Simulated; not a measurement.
# SnC (honeycomb monolayer): band gap by G0W0 on PBE

Wanted: the gap of SnC (honeycomb monolayer) with a many-body correction, and the time that it takes.

Calculated with an electronic-structure code; PBE, then G0W0 on it, plane waves, PAW.

## Step 1: The structure

The cell holds 2 atoms: 1 Sn and 1 C. Its edges and angles: a = 3.594 Å, b = 3.594 Å, c = 23.200 Å, α = 90.0°, β = 90.0°, γ = 120.0°. Vacuum lies along c.

The structure was relaxed with PBE. The runs that relaxed it are not among those shown. The Coulomb interaction is cut off across the vacuum.

## Step 2: Bands along the symmetry lines

Levels along a band path and on the mesh show where this functional puts the band edges.

This step: DFT, PBE, plane waves, PAW; PAW set soft_1.

input.yaml

```yaml
crystal:
  lattice:
    - [3.5943017219, 0.0, 0.0]
    - [-1.7971508609, 3.1127566001, 0.0]
    - [0.0, 0.0, 23.2]
  atoms:
    - { symbol: Sn, position: [0.3333333333, 0.6666666667, 0.4999116501] }
    - { symbol: C, position: [0.6666666667, 0.3333333333, 0.5000883499] }
  periodic: [true, true, false]
kpoints:
  mp_grid: { grid: [6, 6, 1] }
  band_path:
    path:
      - [0, 0, 0]
      - [0.5, 0, 0]
      - [0.3333333333333, 0.3333333333333, 0]
      - [0, 0, 0]
    npoints: 10
hamiltonian:
  xc: pbe
  pseudopotentials: { kind: paw, paw: { folder: soft_1 } }
scf:
  occupations: { method: fermi_dirac, width: 0.02 }
  n_extra_bands: 4
output:
  eigenvalues: true
  write_density: true
  write_potential: true
  elf: true
  volumetric_format: npy
```

The run is started by

```sh
$ dft run input.yaml --threads 4 --pin off --max-ram 17510MiB --backend cpu --events-out ev --progress --plain --runs-dir out
```

Numbers of over 12 decimals in the logs are rounded to 6 here.

Output:

```text
scf.n_extra_bands = 4 over 9 filled bands (N_el = 18.0): the run solves 13 bands
Engine: dft, aarch64-unknown-linux-gnu
Pseudopotentials: kind: paw
Pseudopotential: Sn, paw, valence charge 14, recommended cutoff 420 eV (normal), soft_1/Sn.paw
Pseudopotential: C, paw, valence charge 4, recommended cutoff 420 eV (normal), soft_1/C.paw
Functional definition: PBE
  parameter kappa = 0.804
  parameter beta = 0.066725
  exchange = pbe_x(kappa = kappa, mu = beta*pi^2/3)
  correlation = pbe_c(beta = beta)
Crystal: 2 atoms, lattice volume = 259.566 Å³
Basis set: ecut = 420 eV, 4985 PW (Γ)
Bands: 13, of which v1, the nominal top of the filled ones, is band 9 counted from 1 (8 counted from 0)
Symmetry: 6 space group operations
Space group: P3m1 (ITA 156), of the structure as read, at distance tolerance 6.4e-5 Å
k-points: 7 of 36 (time reversal used)
Non-local potential: Sn, projectors of the file, l = 0: 2, l = 1: 2, l = 2: 2, l = 3: 1
Non-local potential: C, projectors of the file, l = 0: 2, l = 1: 2, l = 2: 1
PAW form: soft (Blöchl's): semilocal exchange-correlation on the pseudo side does not see the compensation charge
PAW one-centre angular grid: Sn, 590 points (default); XC on 64 Gauss nodes
PAW one-centre angular grid: C, 110 points (default); XC on 64 Gauss nodes
Initial density: superposition of atomic densities (neutral atoms: chi_scale 0, normalization atom)
Initial wavefunctions: pseudopotential atomic-orbital guess
Functional: x = pbe(κ = 0.804, μ = 0.219515), c = pbe(β = 0.066725)
SCF iter   1: F=—  HF=-6275.109251 eV  |F-HF|=—  |Δ(HF+E_count)|=         —  Δρ=4.63e-2  dr2=9.90e0  ethr=3.10e-3  ⟨swp⟩=11.4  Hψ=858  notcnv=0
preconditioner: auto → none  [insulator: Δε(μ)=2.093 eV  Ē_g=18.686 eV  σ=0.020 eV  W_gap=1.00  n_scr=12 (ndim 8)  ℏωp=9.8 eV  f_vac=0.771  D(μ)=0.00/eV (n_scr^D=0)  ε∞_Penn≈1.3]
SCF iter   2: F=—  HF=-6273.658456 eV  |F-HF|=—  |Δ(HF+E_count)|=    1.45e0  Δρ=3.57e-2  dr2=4.37e0  ethr=3.10e-3  ⟨swp⟩=5.4  Hψ=351  notcnv=0
SCF iter   3: F=—  HF=-6272.578915 eV  |F-HF|=—  |Δ(HF+E_count)|=    1.08e0  Δρ=6.62e-3  dr2=7.67e-2  ethr=3.10e-3  ⟨swp⟩=4.3  Hψ=261  notcnv=0
SCF iter   4: F=—  HF=-6272.579727 eV  |F-HF|=—  |Δ(HF+E_count)|=   8.12e-4  Δρ=2.77e-3  dr2=3.13e-2  ethr=4.26e-4  ⟨swp⟩=5.6  Hψ=277  notcnv=0
SCF iter   5: F=—  HF=-6272.573127 eV  |F-HF|=—  |Δ(HF+E_count)|=   6.60e-3  Δρ=1.06e-3  dr2=7.00e-3  ethr=1.74e-4  ⟨swp⟩=6.4  Hψ=276  notcnv=0
SCF iter   6: F=—  HF=-6272.571617 eV  |F-HF|=—  |Δ(HF+E_count)|=   1.51e-3  Δρ=5.92e-4  dr2=8.39e-4  ethr=3.89e-5  ⟨swp⟩=6.4  Hψ=289  notcnv=0  defer=1
SCF iter   7: F=—  HF=-6272.571384 eV  |F-HF|=—  |Δ(HF+E_count)|=   2.33e-4  Δρ=1.85e-4  dr2=7.63e-5  ethr=4.66e-6  ⟨swp⟩=3.7  Hψ=188  notcnv=0
SCF iter   8: F=—  HF=-6272.571377 eV  |F-HF|=—  |Δ(HF+E_count)|=   7.21e-6  Δρ=3.55e-5  dr2=3.07e-6  ethr=4.24e-7  ⟨swp⟩=3.1  Hψ=165  notcnv=0
SCF iter   9: F=—  HF=-6272.571377 eV  |F-HF|=—  |Δ(HF+E_count)|=   6.45e-7  Δρ=8.43e-6  dr2=1.69e-7  ethr=1.71e-8  ⟨swp⟩=2.7  Hψ=186  notcnv=0
SCF iter  10: F=-6272.571377 eV  HF=-6272.571377 eV  |F-HF|=2.62e-9  |Δ(HF+E_count)|=   4.10e-8  Δρ=1.22e-6  dr2=4.57e-9  ethr=5.56e-10  ⟨swp⟩=7.9  Hψ=491  notcnv=0
SCF 1 converged in 10 iterations: F = -6272.571377 eV  dr2 = 4.57e-9
  greatest PAW one-centre occupation: 0.992 electrons in one spin orbital (limit 2), on the Sn atom at site 0 (counted from 0), in its partial waves of l = 2
NSCF: frozen V_eff on 31 k-points
WARN: The output density's exchange-correlation potential varies sharply where the density is thin. Do not read a vacuum level from v_tot or v_xc, or from such a field of the output density. On a cell that repeats whose density bears no net charge and no dipole along the vacuum's axis use v_es (v_loc + v_h of the components); under efield.dipole_correction with no amplitude use v_es + v_field, which holds any externa [...]
SCF converged after 10 iterations
Free energy (F): -6272.571377 eV
Harris-Foulkes:  -6272.571377 eV  (|F-HF|=2.62e-9)
Internal energy: -6272.571377 eV  (E = F + TS)
E sigma→0 (E₀):  -6272.571377 eV
Fermi energy:    -4.063572 eV
--- Per-component energies (eV) ---
  E_band       = -332.675721
  E_kinetic    = 251.170003
  E_local      = -14744.260003  (includes V_loc(G=0)·N_el)
  E_nonlocal   = 168.813780
  E_hartree    = 7230.015629
  E_xc         = -170.539359
  E_vxc        = -135.175488  (∫ρ·V_xc dr)
  E_paw        = -4470.767175  (= ΣΔE_a)
  E_vpaw       = -333.255148  (= ΣTr[D̂ρ^β])
  E_aug_tail   = 0.000323  (compensation charges beyond the density's cutoff)
  E_ewald      = 5462.995425
  E_smearing   = -0.000000  (= −TS)
  E_closure    = -0.000000  (closes the sum)
  Σ components = -6272.571377   (vs F -6272.571377, Δ=0.00e0)
--- Band table (eV; the first three rows and the last of 7) ---
  k-point 0: bands = [... 5 lower, -16.8628, -7.4936, -5.2041, -5.2041, -3.6087, -0.6070 (-0.6104°), -0.5626, 0.5953]
  k-point 1: bands = [... 5 lower, -16.5117, -7.3473, -7.0952, -5.7892, -2.3234, -0.4045 (-0.4054°), -0.1115, 0.7749]
  k-point 2: bands = [... 5 lower, -15.5080, -10.1496, -6.7089, -6.0158, -1.7642, -1.1950, 0.6249, 1.5529]
  k-point 6: bands = [... 5 lower, -14.0406, -11.6765, -9.1467, -4.5324, -2.4953, 0.6019, 1.8476, 2.7182]
  ° read free of the cell's end (the report's vacuum.weakly_bound_levels)
```

Elapsed: 2.3 s, on 4 threads of Arm Neoverse V1, shared host; peak memory 0.43 GiB; 8.2 s of CPU time.

In the SCF lines HF is the Harris–Foulkes energy and dr2 the Hartree energy of the density residual, in eV; the loop may stop once dr2 is under the threshold and the program's other checks hold. Hψ counts applications of the Hamiltonian.

This step gave:

- filled bands: 9
- gap: 0.9237 eV
- valence top at: K
- conduction bottom at: Γ
- least direct gap: 1.595 eV
- cell height: 23.2 Å
- thickness between outer atoms: 0.004099 Å
- ionisation potential (top face): 4.539 eV
- electron affinity (top face): 3.615 eV

Over mesh and path the gap is 0.924 eV, from k = (0.333, 0.333, 0.000) to k = Γ. The least direct gap found is 1.595 eV, at k = Γ. The program's warnings for this run: xc potential rough in thin density.

The electronic bands at the labelled points (eV, zero at the top of the highest nominally filled band):

| point | band 6 | band 7 | band 8 | band 9 | band 10 | band 11 | band 12 | band 13 |
| --- | --- | --- | --- | --- | --- | --- | --- | --- |
| Γ | -12.33 | -2.96 | -0.67 | -0.67 | 0.92 | 3.93 | 3.97 | 5.13 |
| halfway | -11.55 | -4.25 | -2.09 | -1.75 | 2.65 | 3.96 | 4.73 | 5.54 |
| M | -10.03 | -7.24 | -2.56 | -0.55 | 2.22 | 2.70 | 6.39 | 7.29 |
| halfway | -9.82 | -7.14 | -3.69 | -0.33 | 2.19 | 4.06 | 6.57 | 6.93 |
| K | -9.51 | -7.14 | -4.61 | 0.00 | 2.04 | 5.13 | 6.38 | 7.25 |
| halfway | -11.29 | -4.68 | -2.50 | -1.82 | 3.35 | 3.77 | 5.24 | 5.77 |
| Γ | -12.33 | -2.96 | -0.67 | -0.67 | 0.92 | 3.93 | 3.97 | 5.13 |

The electronic bands as a text plot (rows in eV, shown from -8.0 to 5.1 only):

```
    4.9 |+        ++++               ++++  ++++       +++       +
    4.3 |   ++++++                 ++          +++    +++++++
    3.8 |+++      ++++            +               ++++       ++++
    3.2 |             ++       +++                ++++
    2.7 |       +++++++++++++++              +++++    +++
    2.1 |     ++          +++++++++++++++++++            ++
    1.6 |   ++                                             ++
    1.0 |+++                                                 ++++
    0.5 |
   -0.1 |                          **********
   -0.6 |***              *********          **              ****
   -1.2 | ******      ****                     *****     *******
   -1.7 |   **  ******                              *****  **
   -2.3 |       ************                        *****
   -2.8 |*******            ******                       ********
   -3.4 |       **                *               **
   -3.9 |                          **        *****    ***
   -4.4 |         **                 ********       **
   -5.0 |           **
   -5.5 |                                         **
   -6.1 |             **                       ***
   -6.6 |               **                   **
   -7.2 |                 *******************
   -7.7 |
         Γ                   M           K                      Γ
```

Valence density in the ca plane at fractional y = 0.333, with atoms of C within 0.2 Å of it. It is the smooth field of the valence electrons, not physical close to the nuclei.

Values in e/Å³, 5 rows by 16 columns, each cell a mean:
```
0.0 0.0 0.0 0.0 0.0 0.0 0.0 0.4 0.7 0.1 0.0 0.0 0.0 0.0 0.0 0.0
0.0 0.0 0.0 0.0 0.0 0.0 0.0 0.8 1.3 0.2 0.0 0.0 0.0 0.0 0.0 0.0
0.0 0.0 0.0 0.0 0.0 0.0 0.0 0.5 0.8 0.1 0.0 0.0 0.0 0.0 0.0 0.0
0.0 0.0 0.0 0.0 0.0 0.0 0.0 0.2 0.3 0.1 0.0 0.0 0.0 0.0 0.0 0.0
0.0 0.0 0.0 0.0 0.0 0.0 0.0 0.2 0.3 0.1 0.0 0.0 0.0 0.0 0.0 0.0
```
Columns run along c (16.0 Å, from fractional 0.16 to 0.84 of the cell), rows up along a (3.6 Å). Atoms in or near the plane, at fractional coordinates: C at (0.50, 0.67).

Electrostatic potential energy in the ca plane at fractional y = 0.333, with atoms of C within 0.2 Å of it. With pseudopotentials it is smooth inside the atoms' cores, unlike the true potential.

Values in eV, 5 rows by 16 columns, each cell a mean:
```
  0   0   0   0   0   0   0  -5  -9  -1   0   0   0   0   0   0
  0   0   0   0   0   0   0  -9 -14  -1   0   0   0   0   0   0
  0   0   0   0   0   0   0  -6 -10  -1   0   0   0   0   0   0
  0   0   0   0   0   0  -1  -6 -10  -2   0   0   0   0   0   0
  0   0   0   0   0   0  -1  -7 -10  -2   0   0   0   0   0   0
```
Columns run along c (16.0 Å, from fractional 0.16 to 0.84 of the cell; values clipped at the 3rd and 97th percentile), rows up along a (3.6 Å). Atoms in or near the plane, at fractional coordinates: C at (0.50, 0.67).

## Step 3: The quasiparticle correction

G0W0 replaces the xc potential by a self-energy built once from the orbitals of the start. Levels are corrected in the window of bands that the input names, at points of the mesh.

This step: G0W0 on PBE, plane waves, PAW; PAW set soft_1.

input.yaml, the sections that differ from step 2:

```yaml
kpoints:
  mp_grid: { grid: [6, 6, 1] }
scf:
  occupations: { method: fixed }
  convergence: { dr2_threshold: 1.0e-10 }
gw:
  n_empty_bands: 503
  ecut_chi: 90.0
  qp_bands: [v2, c2]
  qp_kpoints: band_edges
  screening: { model: contour_deformation }
# crystal, hamiltonian: as in step 2
# output: removed
```

Output:

```text
[...]
Crystal: 2 atoms, lattice volume = 259.566 Å³
Basis set: ecut = 420 eV, 4985 PW (Γ)
Bands: 13, of which v1, the nominal top of the filled ones, is band 9 counted from 1 (8 counted from 0)
Symmetry: 6 space group operations
[...]
k-points: 7 of 36 (time reversal used)
[...]
SCF iter   1: F=—  HF=-6275.108720 eV  |F-HF|=—  |Δ(HF+E_count)|=         —  Δρ=4.63e-2  dr2=9.90e0  ethr=3.10e-3  ⟨swp⟩=7.4  Hψ=604  notcnv=0  defer=14
[...]
SCF iter  12: F=-6272.571377 eV  HF=-6272.571377 eV  |F-HF|=3.18e-11  |Δ(HF+E_count)|=  1.18e-10  Δρ=1.08e-7  dr2=4.14e-11  ethr=1.00e-12  ⟨swp⟩=12.0  Hψ=555  notcnv=0
SCF 1 converged in 12 iterations: F = -6272.571377 eV  dr2 = 4.14e-11
[...]
NSCF: frozen V_eff on 7 k-points
G₀W₀ screening: q 1/7
[... further progress lines ...]
SCF converged after 12 iterations
Free energy (F): -6272.571377 eV
[...]
Internal energy: -6272.571377 eV  (E = F + TS)
E sigma→0 (E₀):  -6272.571377 eV
Fermi energy:    -4.532275 eV
[...]
--- Band table (eV; the first three rows and the last of 7) ---
  k-point 0: bands = [... 5 lower, -16.8627, -7.4935, -5.2041, -5.2041, -3.6086, -0.6070 (-0.6104°), -0.5626, 0.5953]
  k-point 1: bands = [... 5 lower, -16.5116, -7.3473, -7.0951, -5.7891, -2.3233, -0.4045 (-0.4054°), -0.1115, 0.7749]
  k-point 2: bands = [... 5 lower, -15.5079, -10.1495, -6.7089, -6.0157, -1.7641, -1.1949, 0.6249, 1.5528]
  k-point 6: bands = [... 5 lower, -14.0405, -11.6764, -9.1466, -4.5323, -2.4952, 0.6020, 1.8477, 2.7182]
  ° read free of the cell's end (the report's vacuum.weakly_bound_levels)
--- G₀W₀: contour deformation, 7 samples at zero and on the imaginary axis and 2 off it, 36 q-points, 503 empty bands' worth ---
  eigenvalues of the whole cell's RPA ε∞ on this k-mesh (on a slab, of 1 + 4πα/V) = 1.1197, 3.4288, 3.4288; static W/v taken at q = 0 is 0.524331
  gw.qp_kpoints: band_edges: 6 of 7 stored k-points solved, in 1 pass; an edge of the gap read off the rows below is read off those points alone
    valence top: of the k-points left out ik 5 came nearest to being solved in a further pass, in band 9 (counted from 1, as in the quasiparticle table): it holds the edge there only if its correction is more favourable than any solved in that band by at least 0.633 eV; those differ by 0.168 eV
    conduction bottom: of the k-points left out ik 5 came nearest to being solved in a further pass, in band 10 (counted from 1, as in the quasiparticle table): it holds the edge there only if its correction is more favourable than any solved in that band by at least 1.290 eV; those differ by 0.306 eV
    ik  band        ε_KS         Σx   Σc(E_QP)       V_xc       Z   E_QP_lin       E_QP  E_QP is
     0     8     -5.2041   -18.6677     1.6364   -16.5864  0.6983    -5.6592    -5.6490  root
     0     9     -5.2041   -18.6677     1.6364   -16.5864  0.6983    -5.6592    -5.6490  root
     0    10     -3.6086   -10.1190    -3.3508   -14.0689  0.7175    -2.9897    -3.0095  root
     0    11     -0.6070    -1.7802    -1.8670    -3.7822  0.8204    -0.4713    -0.4720  root
     1     8     -7.0951   -14.4680     2.7685   -11.1075  0.6185    -7.7243    -7.6871  root
     1     9     -5.7891   -18.3358     1.8327   -16.0208  0.6931    -6.2844    -6.2713  root
     1    10     -2.3233    -8.8756    -3.4451   -12.8722  0.7109    -1.7538    -1.7718  root
     1    11     -0.4045    -3.6866    -2.8622    -6.8798  0.7382    -0.0640    -0.0734  root
     2     8     -6.7089   -17.9894     2.1960   -15.2692  0.6815    -7.2509    -7.2330  root
     2     9     -6.0157   -14.4506     2.0952   -11.7560  0.6600    -6.6430    -6.6150  root
     2    10     -1.7641    -8.8947    -3.8899   -13.3643  0.7103    -1.1635    -1.1845  root
     2    11     -1.1949    -7.0248    -3.7180   -11.1797  0.6849    -0.7458    -0.7580  root
     3     8     -7.0942   -17.8638     2.3505   -14.9773  0.6770    -7.6498    -7.6301  root
     3     9     -5.0818   -14.9339     1.6597   -12.7506  0.6760    -5.6218    -5.6054  root
     3    10     -2.3156    -6.8114    -3.2336   -10.3641  0.7176    -1.9912    -1.9965  root
     3    11     -1.8290    -9.2404    -3.9174   -13.7413  0.7144    -1.2245    -1.2454  root
     4     8     -7.0291   -17.6291     2.2284   -14.8589  0.6753    -7.5903    -7.5708  root
     4     9     -6.3475   -14.4283     2.2971   -11.5239  0.6492    -6.9863    -6.9549  root
     4    10     -1.1859    -7.7351    -3.8077   -12.0849  0.6963    -0.6245    -0.6439  root
     4    11     -0.7655    -6.6666    -3.8642   -10.9862  0.6756    -0.2940    -0.3101  root
     6     8     -9.1466   -16.9430     3.1608   -13.2286  0.6259    -9.7293    -9.7003  root
     6     9     -4.5323   -15.4065     1.4269   -13.5400  0.6779    -4.9822    -4.9719  root
     6    10     -2.4952    -6.8316    -3.2775   -10.4020  0.7201    -2.1979    -2.2023  root
     6    11      0.6020    -8.7067    -5.0967   -14.4555  0.6371     1.2901     1.2540  root
```

The job ended after 3.5 min (4 threads; peak memory 4.3 GiB).

Numbers from this step:

```yaml
bands_summed: 512
plane_waves_in_the_screening_matrix: 497
q_points_in_the_mesh: 36
g0w0_gap_over_the_corrected_points: 1.962 eV
k_of_the_valence_top: 0.3333, 0.3333, 0
k_of_the_conduction_bottom: 0, 0, 0
starting_gap_on_the_mesh: 0.9237 eV
z_at_the_valence_top: 0.6779
z_at_the_conduction_bottom: 0.7175
least_direct_g0w0_gap_over_the_corrected_points: 2.639 eV
```

Over 6 of 7 irreducible mesh points the G0W0 gap is 1.962 eV, from k = (0.333, 0.333, 0.000) to k = Γ. The PBE gap of this run on the mesh is 0.924 eV. The two states that bound the G0W0 gap lie that far apart at the start, so the correction of the gap is 1.962 − 0.924 = +1.038 eV.

Labels follow the order of the start: v1 is the top filled band, c1 the lowest empty one; levels that stay degenerate share a row, the window can cut a multiplet, doubted levels are not marked in this list, bands outside the window were not corrected, and the list may be a part of the corrected levels. The levels before and after the correction (eV, zero at the valence-band top of each column):

|  | conduction bottom | valence top |
| --- | --- | --- |
| Kohn-Sham | 0.92 | 0.00 |
| G0W0 | 1.96 | 0.00 |

|  | level | occupation | energy (eV) |
| --- | --- | --- | --- |
| Kohn-Sham | Γ v2-v1 | 2 | -0.672 |
| Kohn-Sham | Γ c1 | 0 | 0.924 |
| Kohn-Sham | Γ c2 | 0 | 3.925 |
| Kohn-Sham | (0.333 0.333 0) v2 | 2 | -4.614 |
| Kohn-Sham | (0.333 0.333 0) v1 | 2 | 0.000 |
| Kohn-Sham | (0.333 0.333 0) c1 | 0 | 2.037 |
| Kohn-Sham | (0.333 0.333 0) c2 | 0 | 5.134 |
| G0W0 | Γ v2-v1 | 2 | -0.677 |
| G0W0 | Γ c1 | 0 | 1.962 |
| G0W0 | Γ c2 | 0 | 4.500 |
| G0W0 | (0.333 0.333 0) v2 | 2 | -4.728 |
| G0W0 | (0.333 0.333 0) v1 | 2 | 0.000 |
| G0W0 | (0.333 0.333 0) c1 | 0 | 2.770 |
| G0W0 | (0.333 0.333 0) c2 | 0 | 6.226 |

The parts of the quasiparticle energy for the two states that bound the G0W0 gap, in eV on the run's own scale (QP = start + Σx + Σc − Vxc, with Σc at the quasiparticle energy):

| edge | k | band | start | Σx | Σc | Vxc | Z | QP |
| --- | --- | --- | --- | --- | --- | --- | --- | --- |
| valence top | (0.333, 0.333, 0.000) | 9 | −4.532 | −15.406 | 1.427 | −13.540 | 0.678 | −4.972 |
| conduction bottom | Γ | 10 | −3.609 | −10.119 | −3.351 | −14.069 | 0.718 | −3.010 |

[end of part 1 of 2]

[Paths, hosts, dates, memory and timing lines, banners, echoed tables and standing remarks are left out of the program output.]

[Logs are printed without paths, hosts, clocks, repeated set-up lines and the standing remarks that a program may print on its own settings, such as how far it seeks lower states.]

[Runs of the session that timed out or met a known fault of the program may be left out.]

[Cells called generated may have been cut or substituted from an entry of the Crystallography Open Database or the Materials Project.]

[Hosts, paths, dates, database ids (printed as entryN), source tags and the programs' standing remarks are cut or masked in the printed files.]
